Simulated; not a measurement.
# WO2 monolayer (2H): modes against biaxial strain in the plane of the sheet, part 2 of 2

Aim: how do the optical modes of WO2 monolayer (2H) shift and split under this strain?

DFT LDA, scalar-relativistic, plane waves, PAW; PAW set soft_1.

So far. Step 3 (Tight relaxation): The largest force component left is 0.0032 meV/Å, within the tolerances set.

### Step 4. Zone-centre response at rest

The force constants come from the linear response of the density to a displacement.

The modes at rest are the reference of the series.

input.yaml reads:

```yaml
crystal:
  lattice:
    - [2.7927259918, 0.0, 0.0]
    - [-1.3963629959, 2.4185716547, 0.0]
    - [0.0, 0.0, 28.7]
  atoms:
    - { symbol: W, position: [0.3333333333, 0.6666666667, 0.3484320557] }
    - { symbol: O, position: [0.6666666667, 0.3333333333, 0.3908042388] }
    - { symbol: O, position: [0.6666666667, 0.3333333333, 0.3060598727] }
  periodic: [true, true, false]
kpoints:
  mp_grid: { grid: [12, 12, 1] }
hamiltonian:
  xc: lda
  pseudopotentials: { kind: paw, paw: { folder: soft_1 }, xc_functional: pbe }
scf:
  occupations: { method: fixed }
output:
  eigenvalues: true
phonons:
  method: dfpt
```

Run with:

```
$ dft run input.yaml --threads 4 --pin off --max-ram 16384MiB --backend cpu --events-out ev --progress --plain --runs-dir out
```

Numbers of over 12 decimals in the logs are rounded to 6 here.

Log:

```text
Warning: crystal.symmetry: narrowed to the stabiliser of the run's FFT grids — unitary ops 12 → 6. A phonons.method: dfpt run fills in the rows of the dynamical matrix that it does not solve by its symmetry operations, which is exact only for operations that map its FFT grids onto themselves: filled in by any other, the frequencies could depend on the order in which like atoms are typed, or, by more than the grids' own error, on where the crystal sits among the grids' points. Excluded: 6 operations. The run can therefore solve more perturbations, solve them on more k-points, or both, and cost more. [rest of the remark cut]
[...]
Crystal: 3 atoms, lattice volume = 193.852 Å³
Basis set: ecut = 420 eV, 3827 PW (Γ), exchange–correlation on 40×40×384 points (8 copies of the dense FFT grid, shifted against one another)
Bands: 17, of which v1, the nominal top of the filled ones, is band 13 counted from 1 (12 counted from 0)
Symmetry: 12 space group operations
k-points: 43 of 144 (irreducible under 2 space group operations, time reversal used)
[...]
SCF iter   1: F=—  HF=-11244.330778 eV  |F-HF|=—  |Δ(HF+E_count)|=         —  Δρ=6.69e-2  dr2=9.05e0  ethr=3.10e-3  ⟨swp⟩=7.7  Hψ=5113  notcnv=0  defer=69
[...]
SCF iter  11: F=-11242.164765 eV  HF=-11242.164765 eV  |F-HF|=3.09e-11  |Δ(HF+E_count)|=  1.82e-12  Δρ=9.52e-8  dr2=1.44e-11  ethr=1.00e-12  ⟨swp⟩=20.3  Hψ=7749  notcnv=0
SCF 1 converged in 11 iterations: F = -11242.164765 eV  dr2 = 1.44e-11
[...]
DFPT response loops at Γ: preconditioner auto → none (the input reference at scf.mixing.eps_inf says where Resta's filter doesn't serve); β = 0.50; Broyden in place of MSR1
SCF converged after 11 iterations
Free energy (F): -11242.164765 eV
[...]
Internal energy: -11242.164765 eV  (E = F + TS)
E sigma→0 (E₀):  -11242.164765 eV
Fermi energy:    -6.552356 eV
[...]
--- Band table (eV; the first three rows and the last of 43) ---
  k-point 0: bands = [... 9 lower, -11.2803, -11.2803, -10.2750, -6.5524, -4.5582, -4.5582, -3.5561, -3.5561]
  k-point 1: bands = [... 9 lower, -11.5737, -11.4254, -10.0855, -6.7967, -4.5264, -4.4244, -3.6821, -3.3540]
  k-point 2: bands = [... 9 lower, -12.0896, -11.7891, -9.9084, -7.4771, -4.3976, -4.0628, -3.7767, -2.8387]
  k-point 42: bands = [... 9 lower, -11.7494, -11.5323, -10.1391, -8.8029, -4.1700, -2.4331, -2.2797, -1.3772]
--- Phonons (Γ-DFPT): 6 representative perturbations + reference, on 43 of 144 k-points (Σ response iterations 28) ---
  ASR residual: 1.427e-4 → 0.000e0 eV/Å²; symmetrization residual: 6.456e-6 eV/Å²
  The last average, over the group as it would stand without the narrowing to the FFT grids, took up to 4.328e-7 eV/Å² of the zone centre's force constants
  ASR residual per site (eV/Å²): 3.30e-5 1.43e-4 1.42e-4
  Γ frequencies (cm⁻¹): 0.00 0.00 0.00 501.96 501.96 510.50 510.50 721.22 729.40
  non-analytic LO–TO correction: not included (Born effective charges unavailable; polar crystals: no LO–TO splitting at Γ)
```

It took 23 s on 4 threads of Arm Neoverse V2, shared host; peak memory 0.73 GiB; 88 s of CPU time.

Reading the cycles: dr2 is the Hartree energy of the density residual (eV), the measure of convergence; HF is the Harris–Foulkes estimate of the energy, which meets the free energy F at convergence.

Numbers from this step:

```
sum-rule residual before enforcement                    : 1.43e-4 eV/Å²
point group                                             : -6m2
highest optical mode at the zone centre (no LO-TO term) : 729.4 cm⁻¹
lowest optical zone-centre mode                         : 502.0 cm⁻¹
```

Without the LO-TO term. Patterns of degenerate modes are one choice out of their space. The modes at Γ (shares of kinetic energy by element, %):

```tsv
mode	frequency (cm⁻¹)	symmetry	W %	O %
1	0.0	acoustic	85	15
2	0.0	acoustic	85	15
3	0.0	acoustic	85	15
4	502.0	E''	0	100
5	502.0	E''	0	100
6	510.5	E'	15	85
7	510.5	E'	15	85
8	721.2	A2''	15	85
9	729.4	A1'	0	100
```

Displacements in mode 5 (502.0 cm⁻¹), the largest set to 1:
```
W1   0.00  0.00  0.00
O2   0.03  1.00  0.00
O3  -0.03 -1.00  0.00
```

Displacements in mode 6 (510.5 cm⁻¹), the largest set to 1:
```
W1   0.00 -0.17  0.00
O2   0.00  1.00  0.00
O3   0.00  1.00  0.00
```

Before it was imposed, the acoustic sum rule was missed by 1.4e-4 eV/Å². Small misses are needed for a sound result but don't prove that mesh and cutoff are converged. The lowest optical mode is real, 502 cm⁻¹.

### Step 5. Relaxation of a member: biaxial strain of +5 % in the plane of the sheet

The cell takes a biaxial strain of +5 % in the plane of the sheet. The cell is held, and the atoms relax in it.

input.yaml, the sections that differ from step 4:

```yaml
crystal:
  lattice:
    - [2.9323622913, 0.0, 0.0]
    - [-1.4661811456, 2.5395002374, 0.0]
    - [0.0, 0.0, 28.7]
  atoms:
    - { symbol: W, position: [0.3333333333, 0.6666666667, 0.3484320557] }
    - { symbol: O, position: [0.6666666667, 0.3333333333, 0.3897936974] }
    - { symbol: O, position: [0.6666666667, 0.3333333333, 0.3070704141] }
  periodic: [true, true, false]
scf:
  occupations: { method: gaussian, width: 0.02 }
output:
  forces: true
  stress: true
  eigenvalues: true
relax:
  adjacent_minimum: "off"
  f_tol: 0.001
  max_steps: 60
# kpoints, hamiltonian: as in step 4
# phonons: removed
```

Log:

```text
[...]
--- Relaxed structure (4 steps of the walk, 4 accepted, 0 SCFs on fresh bases) ---
  F+E_penalty+E_count = -11241.80500601 eV   max|allowed force component| = 2.506e-4 eV/Å
  cell:  # Å, volume = 213.7213 Å³
    - [2.932362, -2.886745723263826e-11, 0.0]
    - [-1.466181, 2.539500, 0.0]
    - [0.0, 0.0, 28.7]
  atoms:
    - { symbol: W, position: [0.333333, 0.666667, 0.348432] }
    - { symbol: O, position: [0.666667, 0.333333, 0.389575] }
    - { symbol: O, position: [0.666667, 0.333333, 0.307289] }
[key lines of the parts left out:]
SCF converged after 4 iterations
Free energy (F): -11241.805006 eV
Fermi energy:    -5.977413 eV
P = ½ c Tr σ = -15.3580 N/m
```

It took 7.1 s on 4 threads; peak memory 0.44 GiB; 27 s of CPU time.

Relaxation path:

```tsv
step	energy less that of the first step (eV)	largest force component (eV/Å)
1	0.0000	0.1856
2	-0.0010	0.0640
3	-0.0012	0.0003
4	-0.0012	0.0003
```

Forces are held to the 12 operations that the run works with; a distortion that breaks them can't arise in this run.

Final coordinates:

```xyz
3
Lattice="2.9324 0.0000 0.0000 -1.4662 2.5395 0.0000 0.0000 0.0000 28.7000" Properties=species:S:1:pos:R:3
W     0.0000    1.6930   10.0000
O     1.4662    0.8465   11.1808
O     1.4662    0.8465    8.8192
```

Numbers from this step:

- gap on the k-mesh: 0.2760 eV
- area per atom: 2.482 Å²

The largest force component left is 0.25 meV/Å.

### Step 6. Modes of this member: biaxial strain of +5 % in the plane of the sheet

The zone-centre modes follow for biaxial strain of +5 % in the plane of the sheet.

input.yaml, the sections that differ from step 5:

```yaml
crystal:
  lattice:
    - [2.9323622913, 0.0, 0.0]
    - [-1.4661811456, 2.5395002374, 0.0]
    - [0.0, 0.0, 28.7]
  atoms:
    - { symbol: W, position: [0.3333333333, 0.6666666667, 0.3484320557] }
    - { symbol: O, position: [0.6666666667, 0.3333333333, 0.3895753951] }
    - { symbol: O, position: [0.6666666667, 0.3333333333, 0.3072887164] }
  periodic: [true, true, false]
scf:
  occupations: { method: fixed }
output:
  eigenvalues: true
phonons:
  method: dfpt
# kpoints, hamiltonian: as in step 5
# relax: removed
```

Log:

```text
[...]
Crystal: 3 atoms, lattice volume = 213.721 Å³
Basis set: ecut = 420 eV, 4127 PW (Γ), exchange–correlation on 40×40×384 points (8 copies of the dense FFT grid, shifted against one another)
Bands: 17, of which v1, the nominal top of the filled ones, is band 13 counted from 1 (12 counted from 0)
Symmetry: 12 space group operations
k-points: 43 of 144 (irreducible under 2 space group operations, time reversal used)
[...]
SCF iter   1: F=—  HF=-11244.307128 eV  |F-HF|=—  |Δ(HF+E_count)|=         —  Δρ=6.66e-2  dr2=1.06e1  ethr=3.10e-3  ⟨swp⟩=7.5  Hψ=4955  notcnv=0  defer=70
[...]
SCF iter  12: F=-11241.804975 eV  HF=-11241.804975 eV  |F-HF|=3.09e-11  |Δ(HF+E_count)|=  1.09e-11  Δρ=1.25e-7  dr2=1.73e-11  ethr=1.00e-12  ⟨swp⟩=19.1  Hψ=7103  notcnv=0
SCF 1 converged in 12 iterations: F = -11241.804975 eV  dr2 = 1.73e-11
[...]
SCF converged after 12 iterations
Free energy (F): -11241.804975 eV
[...]
Internal energy: -11241.804975 eV  (E = F + TS)
E sigma→0 (E₀):  -11241.804975 eV
Fermi energy:    -6.114926 eV
[...]
--- Band table (eV; the first three rows and the last of 43) ---
  k-point 0: bands = [... 9 lower, -11.3070, -11.3070, -9.7269, -6.1149, -4.4561, -4.4561, -4.3777, -4.0452]
  k-point 1: bands = [... 9 lower, -11.4681, -11.4299, -9.6307, -6.4059, -4.4485, -4.2859, -4.1644, -3.9565]
  k-point 2: bands = [... 9 lower, -11.8169, -11.7393, -9.5092, -7.1148, -4.4045, -4.2744, -3.9358, -3.3882]
  k-point 42: bands = [... 9 lower, -11.4866, -11.4210, -9.7042, -8.5971, -4.8133, -3.3008, -2.9300, -1.7432]
[...]
ASR residual: 6.574e-5 → 0.000e0 eV/Å²; symmetrization residual: 5.281e-6 eV/Å²
[...]
ASR residual per site (eV/Å²): 6.57e-5 3.59e-5 3.61e-5
  Γ frequencies (cm⁻¹): 0.00 0.00 0.00 436.24 436.24 440.39 440.39 643.73 713.54
[...]
```

It took 24 s on 4 threads; peak memory 0.77 GiB; 92 s of CPU time.

Numbers from this step:

```yaml
sum_rule_residual_before_enforcement: 6.57e-5 eV/Å²
highest_optical_mode_at_the_zone_centre_no_lo_to_term: 713.5 cm⁻¹
lowest_optical_zone_centre_mode: 436.2 cm⁻¹
```

Without the LO-TO term. Patterns of degenerate modes are one choice out of their space. Modes at Γ, with each element's share of the kinetic energy:

```tsv
mode	frequency (cm⁻¹)	symmetry	W %	O %
1	0.0	acoustic	85	15
2	0.0	acoustic	85	15
3	0.0	acoustic	85	15
4	436.2	E'	15	85
5	436.2	E'	15	85
6	440.4	E''	0	100
7	440.4	E''	0	100
8	643.7	A2''	15	85
9	713.5	A1'	0	100
```

Displacements in mode 5 (436.2 cm⁻¹), the largest set to 1:
```
W1   0.00 -0.17  0.00
O2   0.00  1.00  0.00
O3   0.00  1.00  0.00
```

Displacements in mode 7 (440.4 cm⁻¹), the largest set to 1:
```
W1   0.00  0.00  0.00
O2  -0.11 -1.00  0.00
O3   0.11  1.00  0.00
```

The lowest optical mode is real, 436 cm⁻¹, and the highest lies at 713.5 cm⁻¹.

Between step 4 and this run (strain 5 %) the value for the highest optical mode at the zone centre (no LO-TO term) moves from 729 cm⁻¹ to 714 cm⁻¹ (-2 %).

### Step 7. A member of the series: biaxial strain of -3 % in the plane of the sheet

The cell takes a biaxial strain of -3 % in the plane of the sheet. The cell is held, and the atoms relax in it.

input.yaml, the sections that differ from step 6:

```yaml
crystal:
  lattice:
    - [2.708944212, 0.0, 0.0]
    - [-1.354472106, 2.346014505, 0.0]
    - [0.0, 0.0, 28.7]
  atoms:
    - { symbol: W, position: [0.3333333333, 0.6666666667, 0.3484320557] }
    - { symbol: O, position: [0.6666666667, 0.3333333333, 0.3913945744] }
    - { symbol: O, position: [0.6666666667, 0.3333333333, 0.3054695371] }
  periodic: [true, true, false]
scf:
  occupations: { method: gaussian, width: 0.02 }
output:
  forces: true
  stress: true
  eigenvalues: true
relax:
  adjacent_minimum: "off"
  f_tol: 0.001
  max_steps: 60
# kpoints, hamiltonian: as in step 6
# phonons: removed
```

Log:

```text
[...]
Crystal: 3 atoms, lattice volume = 182.395 Å³
Basis set: ecut = 420 eV, 3605 PW (Γ)
Bands: 17, of which v1, the nominal top of the filled ones, is band 13 counted from 1 (12 counted from 0)
Symmetry: 12 space group operations
[...]
k-points: 19 of 144 (time reversal used)
[...]
--- Relaxed structure (5 steps of the walk, 5 accepted, 0 SCFs on fresh bases) ---
  F+E_penalty+E_count = -11242.01035827 eV   max|allowed force component| = 2.522e-5 eV/Å
  cell:  # Å, volume = 182.3949 Å³
    - [2.708944, 0.0, 0.0]
    - [-1.354472, 2.346015, 0.0]
    - [0.0, 0.0, 28.7]
  atoms:
    - { symbol: W, position: [0.333333, 0.666667, 0.348432] }
    - { symbol: O, position: [0.666667, 0.333333, 0.391711] }
    - { symbol: O, position: [0.666667, 0.333333, 0.305153] }
[key lines of the parts left out:]
SCF converged after 2 iterations
Free energy (F): -11242.010358 eV
Fermi energy:    -5.833541 eV
P = ½ c Tr σ = 13.0051 N/m
```

Run time: 6.9 s. Hardware: 4 threads; peak memory 0.42 GiB.

Step by step:

```tsv
step	energy less that of the first step (eV)	largest force component (eV/Å)
1	0.0000	0.2965
2	-0.0027	0.0111
3	-0.0027	0.0109
4	-0.0027	0.0000
5	-0.0027	0.0000
```

Forces are held to the 12 operations that the run works with; a distortion that breaks them can't arise in this run.

Final coordinates:

```xyz
3
Lattice="2.7089 0.0000 0.0000 -1.3545 2.3460 0.0000 0.0000 0.0000 28.7000" Properties=species:S:1:pos:R:3
W     0.0000    1.5640   10.0000
O     1.3545    0.7820   11.2421
O     1.3545    0.7820    8.7579
```

Numbers from this step:

| Item | Value |
| --- | --- |
| gap on the k-mesh | 2.284 eV |
| area per atom | 2.118 Å² |

The largest force component left is 0.025 meV/Å.

### Step 8. Modes of this member: biaxial strain of -3 % in the plane of the sheet

The zone-centre modes follow for biaxial strain of -3 % in the plane of the sheet.

input.yaml, the sections that differ from step 7:

```yaml
crystal:
  lattice:
    - [2.708944212, 0.0, 0.0]
    - [-1.354472106, 2.346014505, 0.0]
    - [0.0, 0.0, 28.7]
  atoms:
    - { symbol: W, position: [0.3333333333, 0.6666666667, 0.3484320557] }
    - { symbol: O, position: [0.6666666667, 0.3333333333, 0.3917114154] }
    - { symbol: O, position: [0.6666666667, 0.3333333333, 0.3051526961] }
  periodic: [true, true, false]
scf:
  occupations: { method: fixed }
output:
  eigenvalues: true
phonons:
  method: dfpt
# kpoints, hamiltonian: as in step 7
# relax: removed
```

Log:

```text
[...]
Crystal: 3 atoms, lattice volume = 182.395 Å³
Basis set: ecut = 420 eV, 3605 PW (Γ), exchange–correlation on 40×40×384 points (8 copies of the dense FFT grid, shifted against one another)
Bands: 17, of which v1, the nominal top of the filled ones, is band 13 counted from 1 (12 counted from 0)
Symmetry: 12 space group operations
[...]
k-point 2: bands = [... 9 lower, -12.1228, -11.7335, -10.0926, -7.7861, -4.4569, -4.3137, -3.4637, -2.5011]
  k-point 42: bands = [... 9 lower, -11.9830, -11.5503, -10.3603, -8.9426, -3.9148, -1.8937, -1.8077, -1.2934]
[...]
ASR residual: 1.778e-4 → 0.000e0 eV/Å²; symmetrization residual: 1.091e-5 eV/Å²
[...]
ASR residual per site (eV/Å²): 1.78e-4 7.42e-5 7.19e-5
  Γ frequencies (cm⁻¹): 0.00 0.00 0.00 529.76 529.76 546.68 546.68 739.43 765.44
[...]
[key lines of the parts left out:]
SCF converged after 10 iterations
Free energy (F): -11242.010325 eV
Fermi energy:    -6.975312 eV
```

Run time: 22 s. Hardware: 4 threads; peak memory 0.7 GiB; 84 s of CPU time.

This step gave:

* sum-rule residual before enforcement: 1.78e-4 eV/Å²
* highest optical mode at the zone centre (no LO-TO term): 765.4 cm⁻¹
* lowest optical zone-centre mode: 529.8 cm⁻¹

Without the LO-TO term. Patterns of degenerate modes are one choice out of their space. Modes at Γ, with each element's share of the kinetic energy:

```tsv
mode	frequency (cm⁻¹)	symmetry	W %	O %
1	0.0	acoustic	85	15
2	0.0	acoustic	85	15
3	0.0	acoustic	85	15
4	529.8	E''	0	100
5	529.8	E''	0	100
6	546.7	E'	15	85
7	546.7	E'	15	85
8	739.4	A1'	0	100
9	765.4	A2''	15	85
```

The lowest optical mode is real, 530 cm⁻¹, and the highest lies at 765.4 cm⁻¹.

Between step 4 and this run (strain -3 %) the value for the highest optical mode at the zone centre (no LO-TO term) moves from 729 cm⁻¹ to 765 cm⁻¹ (+5 %).

### Step 9. All members side by side

The members are set side by side, also those not shown above.

Energies are extrapolated to zero smearing, and E0 is that at rest; the cell is clamped and the atoms are relaxed. State of the crystal along the series:

```tsv
strain (%)	E - E0 (meV/atom)	gap on mesh (eV)
-3	51.48	2.284
-2	22.41	2.015
-1	5.476	1.7
0	0	1.409
1	5.241	1.14
2	20.51	0.893
3	45.15	0.6675
4	78.45	0.462
5	119.9	0.276
```

Optical modes are counted from below at rest and tracked from member to member by their patterns, and modes that stay within 0.3 cm⁻¹ of each other stand once; labels, where given, are those at rest; the cell is clamped and the atoms are relaxed. Optical modes along the series:

```tsv
strain (%)	optical mode 1 E'' (cm⁻¹)	optical mode 2 E' (cm⁻¹)	optical mode 3 A2'' (cm⁻¹)	optical mode 4 A1' (cm⁻¹)
-3	529.8	546.7	765.4	739.4
-2	521.3	535.5	751	736
-1	512.1	523.4	736.3	732.7
0	502	510.5	721.2	729.4
1	491.1	496.9	705.9	726.1
2	479.4	482.6	690.5	722.9
3	467.1	467.7	674.9	719.8
4	454.1	452.2	659.3	716.6
5	440.4	436.2	643.7	713.5
```

Value and slope at zero strain of a cubic (a lower polynomial where under five rows exist) through the rows within 2 % of rest. Slopes at rest:

```tsv
mode	frequency (cm⁻¹)	shift per percent of strain (cm⁻¹)
optical mode 1 E''	502	-10.5
optical mode 2 E'	510.5	-13.24
optical mode 3 A2''	721.2	-15.18
optical mode 4 A1'	729.4	-3.29
```

### Step 10. What came out

- members: 9
- highest optical mode at the zone centre (no LO-TO term), at rest: 729.4 cm⁻¹
- optical mode 1 E'', shift per percent: -10.50 cm⁻¹
- optical mode 2 E', shift per percent: -13.24 cm⁻¹
- optical mode 3 A2'', shift per percent: -15.18 cm⁻¹
- optical mode 4 A1', shift per percent: -3.29 cm⁻¹

The fastest shift in the table of slopes is -15.2 cm⁻¹ for each percent (optical mode 3 A2''). These are harmonic frequencies at zero temperature: anharmonic shifts, linewidths and thermal expansion are left out. Spin-orbit coupling is left out, which can matter for the heavy elements here. The starting cell was built on a prototype and not taken from a measurement. The PAW files were made for PBE; the program adapts parts of them to the functional of the run, but their partial waves stay those of PBE, an approximation that was not tested in this session. Only the zone centre was solved, so an instability at another wavevector cannot show here. In a sheet the LO-TO splitting vanishes at the zone centre, so no such term is missing here.

[Logs are printed without paths, hosts, clocks, repeated set-up lines and the standing remarks that a program may print on its own settings, such as how far it seeks lower states.]

[Hosts, paths, dates, database ids (printed as entryN), source tags and the programs' standing remarks are cut or masked in the printed files.]
